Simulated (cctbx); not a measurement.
# Reading a Patterson map

Space group C2/c (no. 15), a = 6.8340 Å, b = 7.5680 Å, c = 7.2540 Å, α = 90.00°, β = 111.77°, γ = 90.00°, content Cr4 P4 O20 H8.

The data are simulated with cctbx, not measured: Ag Kα, λ = 0.56087 Å, to d = 0.6 Å, 80 % of the full sphere, strongest reflection 40000 counts, noise from counting, a 1.5 % proportional error and a noise floor of 15 counts (s.d.); no absorption.

Patterson synthesis from sharpened amplitudes, origin scaled to 1000:

```text
Patterson group C 1 2/m 1
      u       v       w   height  length (A)
  0.000   0.000   0.000   1000.0     0.00
  0.000   0.500   0.500    617.1     5.24
  0.251   0.177   0.750    388.9     3.22
  0.228   0.055   0.915    139.0     1.92
  0.229   0.446   0.415    135.9     4.40
  0.000   0.142   0.500    131.4     3.78
  0.247   0.136   0.249    125.3     2.22
  0.038   0.207   0.165     96.8     1.93
  0.030   0.291   0.665     95.5     3.35
  0.207   0.000   0.587     82.6     3.76
  0.024   0.122   0.836     80.8     1.56
  0.000   0.314   0.500     75.9     4.34
  0.000   0.458   0.000     63.1     3.47
  0.208   0.111   0.092     57.4     1.57
```

Q: Assign the vectors.

A peak at u stands for all pairs with xi − xj = u, with weight Σ ZiZj against Σ Z² = 4492 at the origin. Peak heights follow these weights only roughly, since form factors, motion and series ripples differ, all vectors within 0.55 Å of a peak are counted as merged into it though the farther ones add only part of their weight, and F(000) is left out, which lowers the whole map:

| u | v | w | shortest length (Å) | height | 1000 ΣZiZj/ΣZ² | pairs in the cell |
| --- | --- | --- | --- | --- | --- | --- |
| 0.000 | 0.500 | 0.500 | 3.95 | 617 | 513 | 4 × Cr–Cr |
| 0.251 | 0.177 | 0.750 | 3.14 | 389 | 378 | 4 × Cr–P, 4 × O–O |
| 0.228 | 0.055 | 0.915 | 1.92 | 139 | 178 | 4 × Cr–O, 4 × O–H |
| 0.229 | 0.446 | 0.415 | 3.97 | 136 | 278 | 4 × Cr–O, 4 × P–O |
| 0.000 | 0.142 | 0.500 | 3.78 | 131 | 158 | 2 × P–P, 4 × O–O, 4 × H–H |
| 0.247 | 0.136 | 0.249 | 2.22 | 125 | 171 | 4 × Cr–O |
| 0.038 | 0.207 | 0.165 | 1.93 | 97 | 171 | 4 × Cr–O |
| 0.030 | 0.291 | 0.665 | 3.34 | 96 | 285 | 4 × Cr–O, 4 × P–O, 4 × O–H |
| 0.207 | 0.000 | 0.587 | 3.76 | 83 | 214 | 8 × P–O |
| 0.024 | 0.122 | 0.836 | 1.56 | 81 | 107 | 4 × P–O |

The table stops at ten peaks or at a height of 45, below which ripples compete. In the model behind the data Cr, the heaviest element, has 1 independent site: (1/4, 3/4, 1/2), up to an allowed shift of origin; the Cr–Cr vectors are differences of these positions and their symmetry mates. The whole model:

| atom | mult. | x | y | z | Ueq (Å²) |
| --- | --- | --- | --- | --- | --- |
| Cr1 | 4 | 1/4 | 3/4 | 1/2 | 0.0106 |
| P1 | 4 | 1/2 | 0.0722 | 3/4 | 0.0094 |
| O1 | 4 | 1/2 | 0.6086 | 3/4 | 0.0161 |
| O2 | 8 | 0.2861 | 0.0495 | 0.1588 | 0.0195 |
| O3 | 8 | 0.4708 | 0.8033 | 0.4181 | 0.0112 |
| H1 | 8 | 0.0755 | 0.0405 | 0.6946 | 0.0410 |

The model is made up (kin elements in a known structure type, no relaxation), so it says nothing on whether the phase exists.

Measured cost: 0.26 s on 1 thread of Arm Neoverse V2, shared host (cctbx, Patterson map, CrPH2O5).

[Logs are printed without paths, hosts, clocks, repeated set-up lines and the standing remarks that a program may print on its own settings, such as how far it seeks lower states.]
